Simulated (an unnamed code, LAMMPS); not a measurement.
# Glassy 46SiO2-16Al2O3-16BaO-16Li2O-5Sc2O3 (mol %) (121 atoms): a short ab initio trajectory, part 2 of 2

How do the atoms of glassy 46SiO2-16Al2O3-16BaO-16Li2O-5Sc2O3 (mol %) (121 atoms) move, and what local order do they keep?

unnamed code; Kohn-Sham DFT, PBE, PAW (set soft_2), plane waves.

The cell: 17 Si, 12 Al, 6 Ba, 12 Li, 4 Sc and 70 O. The quench rate of 10 K/ps is orders of magnitude faster than experiment. The network of bonds at the start is that of the classical potential that made the cell. Only the Γ point is sampled, in a cell whose shortest periodic width is 12 Å. No spin–orbit coupling is included.

So far. Step 3 (Dynamics at 300 K): Mean square displacement from the first frame to the last: Si 0.044 Å², Al 0.044 Å², Ba 0.074 Å², Li 0.37 Å², Sc 0.052 Å², O 0.068 Å².

**3. Dynamics at 300 K (continued)**

Mean square displacement against time lag:

| time lag (fs) | Al (Å²) | Ba (Å²) | Li (Å²) | O (Å²) | Sc (Å²) | Si (Å²) |
| --- | --- | --- | --- | --- | --- | --- |
| 1.0 | 2.6e-5 | 6.4e-6 | 1.2e-4 | 4.9e-5 | 1.8e-5 | 3.2e-5 |
| 3.0 | 2.3e-4 | 5.8e-5 | 0.00111 | 4.4e-4 | 1.6e-4 | 2.8e-4 |
| 6.0 | 9.1e-4 | 2.3e-4 | 0.00437 | 0.00172 | 6.3e-4 | 0.00109 |
| 9.0 | 0.00198 | 5.2e-4 | 0.00963 | 0.00370 | 0.00139 | 0.00232 |
| 12.0 | 0.00335 | 9.1e-4 | 0.0166 | 0.00620 | 0.00241 | 0.00383 |
| 15.0 | 0.00492 | 0.00142 | 0.0250 | 0.00900 | 0.00366 | 0.00546 |
| 18.0 | 0.00659 | 0.00204 | 0.0343 | 0.0119 | 0.00510 | 0.00707 |
| 21.0 | 0.00828 | 0.00277 | 0.0443 | 0.0147 | 0.00670 | 0.00854 |
| 24.0 | 0.00991 | 0.00360 | 0.0546 | 0.0174 | 0.00844 | 0.00981 |
| 26.0 | 0.0109 | 0.00421 | 0.0614 | 0.0190 | 0.00965 | 0.0105 |
| 29.0 | 0.0124 | 0.00522 | 0.0715 | 0.0214 | 0.0115 | 0.0114 |
| 32.0 | 0.0137 | 0.00633 | 0.0812 | 0.0235 | 0.0135 | 0.0122 |
| 35.0 | 0.0149 | 0.00754 | 0.0904 | 0.0255 | 0.0154 | 0.0128 |
| 38.0 | 0.0159 | 0.00884 | 0.0992 | 0.0274 | 0.0173 | 0.0134 |
| 41.0 | 0.0169 | 0.0102 | 0.107 | 0.0292 | 0.0192 | 0.0140 |
| 44.0 | 0.0179 | 0.0117 | 0.115 | 0.0309 | 0.0210 | 0.0147 |
| 47.0 | 0.0188 | 0.0133 | 0.123 | 0.0324 | 0.0227 | 0.0155 |
| 49.0 | 0.0194 | 0.0144 | 0.128 | 0.0334 | 0.0238 | 0.0161 |
| 52.0 | 0.0203 | 0.0162 | 0.136 | 0.0348 | 0.0253 | 0.0170 |
| 55.0 | 0.0214 | 0.0180 | 0.143 | 0.0361 | 0.0268 | 0.0179 |
| 58.0 | 0.0225 | 0.0199 | 0.150 | 0.0373 | 0.0281 | 0.0189 |
| 61.0 | 0.0237 | 0.0219 | 0.158 | 0.0384 | 0.0293 | 0.0199 |
| 64.0 | 0.0250 | 0.0240 | 0.166 | 0.0397 | 0.0305 | 0.0209 |
| 67.0 | 0.0264 | 0.0261 | 0.174 | 0.0410 | 0.0316 | 0.0220 |
| 70.0 | 0.0278 | 0.0283 | 0.183 | 0.0425 | 0.0325 | 0.0232 |

Over the second half of 139 fs the temperature averages 325 K with swings of 9 K r.m.s. The conserved energy stays within 0.054 meV/atom, peak to peak. From first frame to last Li has the largest mean square displacement, 0.37 Å² at the end; the farthest move is 1.82 Å. The run spans 0.14 ps, too short for its means to be equilibrium values.

**4. Distances and neighbours late in the run**

The g(r) is a mean over the second half; what follows it is taken at the last frame.

Density 3.14 g/cm³, 13.15 Å³ an atom.

Mean of 15 frames. Pair distribution functions g(r), in bins of 0.2 Å:

| r (Å) | total | O-O | O-Si | O-Al | O-Li | O-Ba | O-Sc |
| --- | --- | --- | --- | --- | --- | --- | --- |
| 1.50 | 0.33 | 0.00 | 2.03 | 0.00 | 0.00 | 0.00 | 0.00 |
| 1.70 | 2.87 | 0.00 | 11.28 | 8.32 | 0.64 | 0.00 | 0.00 |
| 1.90 | 0.98 | 0.00 | 0.06 | 3.21 | 4.46 | 0.00 | 2.38 |
| 2.10 | 0.59 | 0.00 | 0.00 | 0.31 | 2.54 | 0.00 | 6.80 |
| 2.30 | 0.17 | 0.01 | 0.00 | 0.00 | 0.89 | 0.04 | 1.24 |
| 2.50 | 0.55 | 1.03 | 0.00 | 0.00 | 0.36 | 1.71 | 0.00 |
| 2.70 | 1.50 | 3.51 | 0.00 | 0.00 | 0.34 | 2.78 | 0.00 |
| 2.90 | 1.11 | 1.89 | 0.09 | 0.13 | 0.53 | 1.54 | 0.00 |
| 3.10 | 1.14 | 1.34 | 0.27 | 0.37 | 0.86 | 1.38 | 0.34 |
| 3.30 | 0.97 | 0.83 | 0.56 | 0.76 | 0.89 | 1.39 | 0.32 |
| 3.50 | 0.97 | 0.76 | 1.08 | 1.00 | 1.02 | 0.61 | 0.85 |
| 3.70 | 0.96 | 0.67 | 1.42 | 1.30 | 0.90 | 0.68 | 1.15 |
| 3.90 | 1.06 | 0.68 | 1.52 | 2.15 | 1.23 | 0.84 | 0.78 |
| 4.10 | 1.14 | 0.75 | 1.79 | 1.47 | 1.73 | 0.87 | 1.21 |
| 4.30 | 1.07 | 0.69 | 1.52 | 1.65 | 1.55 | 0.48 | 1.56 |
| 4.50 | 0.98 | 0.77 | 1.06 | 1.29 | 1.16 | 0.62 | 1.86 |
| 4.70 | 0.90 | 0.91 | 0.77 | 0.90 | 0.86 | 1.16 | 1.17 |
| 4.90 | 0.94 | 1.10 | 0.75 | 0.50 | 0.72 | 1.84 | 0.84 |
| 5.10 | 1.03 | 1.52 | 0.70 | 0.58 | 0.72 | 1.31 | 0.30 |
| 5.30 | 1.06 | 1.48 | 0.60 | 0.74 | 0.71 | 1.10 | 0.77 |
| 5.50 | 1.00 | 1.17 | 0.87 | 0.75 | 0.83 | 0.77 | 0.76 |
| 5.70 | 1.03 | 1.10 | 1.11 | 0.88 | 0.93 | 0.89 | 0.69 |

Bonds by pair of elements; cutoffs follow the first minimum of g(r), held within bounds set by covalent radii, and pairs that aren't listed don't count as bonded:

| pair A-B | cutoff (Å) | bonds | mean length (Å) | spread (Å) | shortest (Å) | B about A | A about B |
| --- | --- | --- | --- | --- | --- | --- | --- |
| O-Si | 2.16 | 68 | 1.64 | 0.044 | 1.55 | 0.971 | 4 |
| O-Al | 2.43 | 50 | 1.78 | 0.079 | 1.68 | 0.714 | 4.17 |
| O-Li | 2.58 | 48 | 2.04 | 0.185 | 1.73 | 0.686 | 4 |
| O-Ba | 3.29 | 45 | 2.88 | 0.226 | 2.50 | 0.643 | 7.5 |
| O-Sc | 2.76 | 20 | 2.10 | 0.11 | 1.95 | 0.286 | 5 |

The cutoff for O-Ba falls short of the minimum of g(r), so counts run low and odd coordinations can be artefacts.

How many atoms have how many bonded neighbours:

| element | mean | 2 | 3 | 4 | 5 | 6 | 7 | 11 |
| --- | --- | --- | --- | --- | --- | --- | --- | --- |
| Al | 4.17 | 0 | 0 | 10 | 2 | 0 | 0 | 0 |
| Ba | 7.5 | 0 | 0 | 0 | 0 | 1 | 4 | 1 |
| Li | 4 | 0 | 2 | 8 | 2 | 0 | 0 | 0 |
| O | 3.3 | 6 | 38 | 25 | 1 | 0 | 0 | 0 |
| Sc | 5 | 0 | 0 | 0 | 4 | 0 | 0 | 0 |
| Si | 4 | 0 | 0 | 17 | 0 | 0 | 0 | 0 |

Bond angles (no mean is given where the spread exceeds 20°):

| angle | count | mean (°) | spread (°) |
| --- | --- | --- | --- |
| O-Si-O | 102 | 109 | 7 |
| O-Al-O | 80 | 109 | 15.4 |
| O-Li-O | 74 | - | - |
| Ba-O-Si | 43 | 106 | 19.9 |

Oxygen atoms by the number of network formers (Si, P, Ge, B, Al, As, Ga) bound to them:

| network formers bound to O | O atoms | per cent |
| --- | --- | --- |
| 0 | 0 | 0 |
| 1 | 23 | 32.9 |
| 2 | 46 | 65.7 |
| 3 | 1 | 1.4 |

Network units: each former by its oxygen neighbours and how many of them bridge to another former:

| former | O neighbours | bridging O | atoms |
| --- | --- | --- | --- |
| Si | 4 | 1 | 2 |
| Si | 4 | 2 | 3 |
| Si | 4 | 3 | 6 |
| Si | 4 | 4 | 6 |
| Al | 4 | 3 | 4 |
| Al | 4 | 4 | 6 |
| Al | 5 | 4 | 1 |
| Al | 5 | 5 | 1 |

Bond length by coordination (bonds to H left out):

| element | coordination | atoms | mean bond length (Å) |
| --- | --- | --- | --- |
| Al | 4 | 10 | 1.75 |
| Al | 5 | 2 | 1.89 |
| Ba | 6 | 1 | 2.79 |
| Ba | 7 | 4 | 2.85 |
| Ba | 11 | 1 | 2.99 |
| Li | 3 | 2 | 1.96 |
| Li | 4 | 8 | 2.05 |
| Li | 5 | 2 | 2.06 |
| O | 2 | 6 | 1.69 |
| O | 3 | 38 | 1.97 |
| O | 4 | 25 | 2.14 |
| O | 5 | 1 | 2.35 |

Rings of the network by King's shortest-path rule, up to 12 atoms, one path for each pair of neighbours; H, halogens, alkali and alkaline-earth atoms are left out, and the last column divides by all other atoms, bonded or not:

| ring size (atoms) | rings | per network atom |
| --- | --- | --- |
| 4 | 2 | 0.019 |
| 6 | 3 | 0.029 |
| 8 | 13 | 0.126 |
| 10 | 22 | 0.214 |
| 12 | 24 | 0.233 |

For some of the pairs, g(r) has its first main peak near 2.7 Å (O-O), 1.6 Å (O-Si), 1.8 Å (O-Al), 2.0 Å (O-Li), 2.6 Å (O-Ba) and 2.1 Å (O-Sc). The O-Si-O angle averages 109° with a spread of 7°. Counting bonds to Si and Al alone, not to Sc, 66 % of the oxygens join two of these atoms and 33 % one; 1 % join three. Rings of 12 atoms are the most common (38 % of those counted); sizes run from 4 to 12, where the search stops.

**5. Single point at the last frame**

The last frame is solved once more, with the analyses that the dynamics left out.

Input file input.yaml:

```yaml
crystal:
  lattice:
    - [11.67426, 0.0, 0.0]
    - [0.0, 11.67426, 0.0]
    - [0.0, 0.0, 11.67426]
  atoms:
    - { symbol: Si, position: [0.52645, 0.63124, 0.85429] }
    - { symbol: Si, position: [0.9755, 0.08171, 0.63454] }
    - { symbol: Si, position: [0.4377, 0.44201, 0.6913] }
    - { symbol: Si, position: [0.6755, 0.63445, 0.4078] }
    - { symbol: Si, position: [0.01331, 0.71843, 0.59125] }
    - { symbol: Si, position: [0.32613, 0.99619, 0.32498] }
    - { symbol: Si, position: [0.47192, 0.47801, 0.0775] }
    - { symbol: Si, position: [0.24344, 0.60671, 0.12748] }
    - { symbol: Si, position: [0.78903, 0.36839, 0.92601] }
    - { symbol: Si, position: [0.99697, 0.56537, 0.07031] }
    - { symbol: Si, position: [0.61264, 0.82715, 0.55656] }
    - { symbol: Si, position: [0.01544, 0.25411, 0.84947] }
    - { symbol: Si, position: [0.52177, 0.46592, 0.32074] }
    - { symbol: Si, position: [0.63114, 0.84582, 0.09833] }
    - { symbol: Si, position: [0.02937, 0.0629, 0.05932] }
    - { symbol: Si, position: [0.90633, 0.89933, 0.40976] }
    - { symbol: Si, position: [0.72409, 0.26468, 0.33909] }
    - { symbol: Al, position: [0.4646, 0.2156, 0.98191] }
    - { symbol: Al, position: [0.26777, 0.04632, 0.96847] }
    - { symbol: Al, position: [0.72868, 0.06201, 0.5386] }
    - { symbol: Al, position: [0.42975, 0.83787, 0.73504] }
    - { symbol: Al, position: [0.5223, 0.08967, 0.72715] }
    - { symbol: Al, position: [0.66678, 0.85352, 0.83198] }
    - { symbol: Al, position: [0.17375, 0.93295, 0.76458] }
    - { symbol: Al, position: [0.56159, 0.07675, 0.21594] }
    - { symbol: Al, position: [0.37566, 0.84388, 0.09175] }
    - { symbol: Al, position: [0.96279, 0.39871, 0.2712] }
    - { symbol: Al, position: [0.81958, 0.71216, 0.21577] }
    - { symbol: Al, position: [0.88157, 0.49472, 0.50682] }
    - { symbol: Ba, position: [0.20387, 0.65455, 0.83355] }
    - { symbol: Ba, position: [0.25168, 0.28552, 0.17091] }
    - { symbol: Ba, position: [0.81396, 0.57441, 0.77146] }
    [... 83 atom lines left out ...]
    - { symbol: O, position: [0.20965, 0.62667, 0.2551] }
    - { symbol: O, position: [0.98708, 0.11448, 0.18264] }
    - { symbol: O, position: [0.39381, 0.14341, 0.67347] }
    - { symbol: O, position: [0.60628, 0.96153, 0.52244] }
    - { symbol: O, position: [0.28662, 0.86382, 0.70502] }
    - { symbol: O, position: [0.01871, 0.16334, 0.95492] }
kpoints:
  mp_grid: { grid: [1, 1, 1] }
hamiltonian:
  xc: pbe
scf:
  occupations: { method: fixed }
output:
  forces: true
  stress: true
  populations: true
  dos:
    method: { smearing: { sigma: 0.1 } }
    de: 0.1
    projected: { site_lists: { Al: [Al], Ba: [Ba], Li: [Li], O: [O], Sc: [Sc] } }
  eigenvalues: true
  write_density: true
  write_potential: true
  volumetric_format: npy
  elf: true
```

Command:

```
> dft run input.yaml --threads 4 --pin off --max-ram 8192MiB --backend cpu --events-out ev --progress --plain --runs-dir out
```

Numbers of over 12 decimals in the logs are rounded to 6 here.

Output:

```text
[...]
Crystal: 121 atoms, lattice volume = 1591.066 Å³
Basis set: ecut = 420 eV, 31103 PW (Γ), exchange–correlation on 160×160×160 points (8 copies of the dense FFT grid, shifted against one another)
Bands: 453, of which v1, the nominal top of the filled ones, is band 332 counted from 1 (331 counted from 0)
Symmetry: 1 space group operations
[...]
k-points: 1
[...]
SCF iter   1: F=—  HF=-103835.274844 eV  |F-HF|=—  |Δ(HF+E_count)|=         —  Δρ=2.20e-3  dr2=1.07e-1  ethr=1.77e-3  ⟨swp⟩=4.0  Hψ=1630  notcnv=0  defer=117
[...]
SCF iter  10: F=-103835.271919 eV  HF=-103835.271919 eV  |F-HF|=1.06e-8  |Δ(HF+E_count)|=   1.09e-7  Δρ=1.38e-6  dr2=3.31e-8  ethr=1.51e-11  ⟨swp⟩=26.0  Hψ=4655  notcnv=0
SCF 1 converged in 10 iterations: F = -103835.271919 eV  dr2 = 3.31e-8
[...]
SCF converged after 10 iterations
Free energy (F): -103835.271919 eV
[...]
Internal energy: -103835.271919 eV  (E = F + TS)
E sigma→0 (E₀):  -103835.271919 eV
Fermi energy:    4.437528 eV
[...]
--- Forces (eV/Å), atoms counted from 1 ---
  atom   1  Si     0.40338020    -2.26068892    -0.69430348
  atom   2  Si    -0.09342323     2.08459595    -0.14137909
  atom   3  Si     0.49875698     0.86420084     0.60196073
  atom   4  Si     2.65138762    -1.42716498     0.33522941
  atom   5  Si     0.15422884    -0.30505856     0.52529031
  atom   6  Si     1.15971059     1.71559139     0.34653070
  atom   7  Si    -0.86428166    -0.27732474     0.28542960
  atom   8  Si     0.12645133    -1.78721902    -1.50164900
  atom   9  Si    -0.86956610    -1.42490243     0.24383293
  atom  10  Si    -0.03315275     0.20354165    -0.85221258
  atom  11  Si    -1.08529834     1.19253191     3.28571417
  atom  12  Si    -1.96709773    -2.69135489     0.15318307
  atom  13  Si     0.81956114    -0.04048961     0.71413633
  atom  14  Si    -1.31916108     1.64680961    -0.37061850
[...]
atom 120  O      1.13793078    -0.87740200    -0.63402077
  atom 121  O      0.28552101    -0.37796688     1.26361133
  max |Σ_I F_I| component: 6.83e-5 eV/Å
--- Stress (GPa, compression-positive) ---
        2.593525       0.712272       0.170527
        0.712277       2.055288       0.990306
        0.170524       0.990308       2.582621
  P = ⅓ Tr σ = 2.4105 GPa (24.105 kbar)
--- Band table (eV) ---
[...]
--- Löwdin populations: 121 sites ---
  site symbol       q [e]
     0     Si      2.3198
     1     Si      2.3578
     2     Si      2.4551
[...]
120      O      6.8069
  spilling = 0.011143 (of n_electrons = 664.000000)
```

It took 39 s on 4 threads of Arm Neoverse V2, shared host; peak memory 2.4 GiB; 2.5 min of CPU time.

Read from the output:

| Item | Value |
| --- | --- |
| free energy | -103835.2719 eV |
| free energy per atom | -858.1427 eV/atom |
| SCF cycles | 10 |
| pressure | 2.41 GPa |
| r.m.s. force component | 0.7631 eV/Å |
| longest force | 3.66 eV/Å |
| Fermi energy | 4.438 eV |
| gap (highest filled to lowest empty level) | 3.819 eV |
| spilling of the projection | 0.01114 |

Length of the force by element:

| element | coordination | atoms | mean length of the force (eV/Å) | spread | least | most |
| --- | --- | --- | --- | --- | --- | --- |
| Al | all | 12 | 1.32 | 0.479 | 0.658 | 2.12 |
| Ba | all | 6 | 0.649 | 0.207 | 0.361 | 0.971 |
| Li | all | 12 | 0.707 | 0.299 | 0.194 | 1.14 |
| O | all | 70 | 1.07 | 0.486 | 0.187 | 2.52 |
| Sc | all | 4 | 0.914 | 0.275 | 0.703 | 1.39 |
| Si | all | 17 | 1.95 | 0.860 | 0.627 | 3.66 |

Löwdin charges by element (they lack the spilled electrons, 0.061 e an atom on average):

| element | coordination | atoms | mean charge (e) | spread | least | most |
| --- | --- | --- | --- | --- | --- | --- |
| Al | all | 12 | 1.25 | 0.0421 | 1.18 | 1.32 |
| Ba | all | 6 | 1.90 | 0.0156 | 1.87 | 1.91 |
| Li | all | 12 | 0.809 | 0.0197 | 0.777 | 0.832 |
| O | all | 70 | -0.880 | 0.0565 | -1.01 | -0.776 |
| Sc | all | 4 | 1.27 | 0.0531 | 1.20 | 1.33 |
| Si | all | 17 | 1.63 | 0.0527 | 1.54 | 1.72 |

Density of states as counts of states in windows of 1 eV (from the Fermi level), total and the larger projections:

| from (eV) | to (eV) | total | O p |
| --- | --- | --- | --- |
| -10 | -9 | 2.0 | 1.3 |
| -9 | -8 | 6.4 | 4.3 |
| -8 | -7 | 9.2 | 6.3 |
| -7 | -6 | 20.1 | 14.5 |
| -6 | -5 | 26.7 | 20.2 |
| -5 | -4 | 49.2 | 38.2 |
| -4 | -3 | 66.1 | 55.1 |
| -3 | -2 | 82.8 | 74.1 |
| -2 | -1 | 93.1 | 86.2 |
| -1 | 0 | 62.8 | 59.7 |
| 0 | 1 | 1.6 | 1.5 |
| 1 | 3 | 0.0 | 0.0 |
| 3 | 4 | 2.0 | 0.1 |
| 4 | 5 | 15.2 | 1.2 |

With fixed occupations the program's Fermi level is the highest filled level; weight inside the gap is the broadening of levels at its edges.

Between -26 and -10 eV lie 193 more states.

The stored curve holds about 613 of the 664 electrons; the rest, give or take the few that broadening carries across the Fermi level, lie in deeper levels below its range.

Not all projections were asked for or kept, so they needn't add up to the total.

The levels nearest the highest filled one (over half full), pooled over k-points and spins:

| level less the highest filled one (eV) | occupation |
| --- | --- |
| -0.251 | 2 |
| -0.191 | 2 |
| -0.153 | 2 |
| -0.133 | 2 |
| -0.0232 | 2 |
| 0 | 2 |
| 3.82 | 0 |
| 4.39 | 0 |
| 4.51 | 0 |
| 4.55 | 0 |
| 4.72 | 0 |
| 4.74 | 0 |

ELF in the bc plane at fractional x = 0.472, with atoms of Si and Al and Ba and Li and O within 0.2 Å of it. It is the smooth field of the valence electrons, not physical close to the nuclei.

Ten even steps from '0' (0.00) to '9' (0.92), each cell a mean:
```
210110000366521378888410000001211
310356421011000258886312210001100
002688874100000013442367753000000
102678762013430001222588875102343
511355420024541135542588885126787
620011100012332367752246652027887
411255410001221478752001111005776
114687620035652134321001467621232
014666410267885222100016888862000
001221110157874212103217965873000
000014676324542001039924888862000
000279878951000000015511567520000
000289403982000001332100112100000
132158646961022112688630000000000
788525899721356423678741000000013
877861244102578632355530000000037
876883000013677421111100000000026
788862000002343233310000000000003
243211000000011356641001333100000
012454310011102567641003677630000
037888620367532355420016888873000
158888721688883111110016888973100
037888623886795124553103788741110
003564101798874268887300234211220
```
Columns run along b (11.7 Å), rows up along c (11.7 Å). Atoms in or near the plane, at fractional coordinates: Si at (0.48, 0.08), Al at (0.22, 0.98), Ba at (0.22, 0.46), Li at (0.63, 0.55), O at (0.78, 0.59), O at (0.06, 0.32).

Valence density in the bc plane at fractional x = 0.472, with atoms of Si and Al and Ba and Li and O within 0.2 Å of it. It is the smooth field of the valence electrons, not physical close to the nuclei.

Values in e/Å³, 13 rows by 16 columns, each cell a mean:
```
0.6 0.1 0.3 0.1 0.1 0.2 0.1 0.2 1.5 1.8 0.3 0.1 0.0 0.0 0.1 0.3
0.1 0.2 0.9 0.5 0.1 0.1 0.1 0.0 0.2 0.3 0.5 1.0 0.3 0.1 0.1 0.1
0.2 0.2 0.4 0.2 0.1 0.1 0.2 0.2 0.4 0.3 0.6 1.3 0.5 0.2 0.4 0.6
0.2 0.2 0.4 0.1 0.0 0.2 0.3 0.4 0.7 0.3 0.1 0.1 0.2 0.1 0.4 0.5
0.1 0.2 0.4 0.1 0.1 0.6 0.9 0.3 0.2 0.1 0.1 0.4 2.3 0.9 0.1 0.1
0.0 0.1 0.2 0.4 0.3 0.4 0.4 0.1 0.1 1.0 2.4 0.8 4.2 1.5 0.1 0.0
0.0 0.1 0.8 1.0 1.1 0.2 0.0 0.0 0.1 0.3 0.6 0.1 0.2 0.1 0.0 0.0
0.3 0.3 0.7 1.1 0.9 0.2 0.2 0.2 0.2 0.5 0.2 0.0 0.0 0.0 0.0 0.0
3.2 3.4 0.3 0.2 0.1 0.2 0.6 0.6 0.3 0.2 0.1 0.0 0.0 0.0 0.0 0.2
1.1 1.2 0.2 0.0 0.0 0.1 0.2 0.3 0.3 0.1 0.0 0.0 0.0 0.0 0.0 0.1
0.1 0.2 0.2 0.1 0.0 0.1 0.1 0.4 0.6 0.1 0.0 0.1 0.5 0.3 0.1 0.0
0.1 1.3 1.9 0.3 0.4 1.9 0.9 0.3 0.3 0.1 0.0 0.4 2.6 1.2 0.1 0.0
0.1 0.6 0.9 0.2 0.7 3.1 1.3 0.3 1.0 0.8 0.1 0.1 0.4 0.3 0.1 0.1
```
Columns run along b (11.7 Å), rows up along c (11.7 Å). Atoms in or near the plane, at fractional coordinates: Si at (0.48, 0.08), Al at (0.22, 0.98), Ba at (0.22, 0.46), Li at (0.63, 0.55), O at (0.78, 0.59), O at (0.06, 0.32).

Mean Löwdin charges: Al +1.25, Ba +1.90, Li +0.81, O -0.88, Sc +1.27, Si +1.63 e (they miss 1.1 % of the electrons, so they add up to more than the cell's charge).

Local excerpt of 11 atoms (numbers count through the whole input) about Si11, which bears the longest force; x, y, z are measured from there.

| atom | x | y | z | distance (Å) | bonds | Löwdin charge (e) | Fx | Fy | Fz (eV/Å) |
| --- | --- | --- | --- | --- | --- | --- | --- | --- | --- |
| Si11 | 0.00 | 0.00 | 0.00 | 0.00 | 4 | 1.65 | -1.09 | 1.19 | 3.29 |
| O58 | 0.46 | -0.68 | -1.38 | 1.60 | 3 | -0.81 | 0.41 | -0.28 | -1.26 |
| O119 | -0.07 | 1.57 | -0.40 | 1.62 | 3 | -0.85 | 0.53 | 1.04 | 0.08 |
| O55 | 0.95 | -0.31 | 1.31 | 1.65 | 4 | -0.85 | -0.60 | 0.26 | -0.35 |
| O56 | -1.58 | -0.53 | 0.43 | 1.72 | 4 | -0.90 | 0.65 | 0.31 | 0.19 |
| Li41 | 0.84 | 1.04 | -2.35 | 2.71 | 4 | 0.83 | -0.86 | -0.34 | -0.55 |
| Li40 | -1.49 | -2.33 | -0.10 | 2.77 | 3 | 0.79 | -0.75 | -0.59 | 0.62 |
| Si4 | 0.73 | -2.25 | -1.74 | 2.94 | 4 | 1.70 | 2.65 | -1.43 | 0.34 |
| O78 | -0.91 | 1.39 | 2.47 | 2.98 | 4 | -0.86 | 0.12 | -1.91 | 0.76 |
| Al21 | -2.14 | 0.13 | 2.08 | 2.99 | 4 | 1.29 | -0.35 | -0.29 | -0.47 |
| Al20 | 1.35 | 2.74 | -0.21 | 3.07 | 5 | 1.24 | -0.54 | -0.19 | 0.40 |

The column of bonds counts only the pairs O-Si within 2.16 Å, O-Al within 2.43 Å, O-Li within 2.58 Å, O-Ba within 3.29 Å, O-Sc within 2.76 Å; other neighbours, such as metal atoms beside each other in a compound, aren't counted, and periodic images can show an atom twice.

**6. What came out**

| Quantity | Value |
| --- | --- |
| mean temperature, second half | 325 K |
| temperature swing, second half | 9.336 K |
| slope of the conserved energy against time, by least squares | -0.0082 meV/atom/ps |
| free energy per atom | -858.1427 eV/atom |
| pressure | 2.41 GPa |
| r.m.s. force component | 0.7631 eV/Å |
| gap (highest filled to lowest empty level) | 3.819 eV |
| wall time of the 2 DFT runs | 27 min |

**Reading.** Over the second half of 139 fs the temperature averages 325 K with swings of 9 K r.m.s. The conserved energy stays within 0.054 meV/atom, peak to peak. The run spans 0.14 ps, too short for its means to be equilibrium values. Counting bonds to Si and Al alone, not to Sc, 66 % of the oxygens join two of these atoms and 33 % one; 1 % join three. Between filled and empty levels lie 3.82 eV (at Γ alone); a semilocal functional tends to put such gaps too low. In a disordered cell it changes from sample to sample, and tail or defect levels can set it.

What to keep in mind: The pressure of 2.4 GPa is that of one thermal frame at a volume set beforehand, without the kinetic term.

[Logs are printed without paths, hosts, clocks, repeated set-up lines and the standing remarks that a program may print on its own settings, such as how far it seeks lower states.]

[Hosts, paths, dates, database ids (printed as entryN), source tags and the programs' standing remarks are cut or masked in the printed files.]
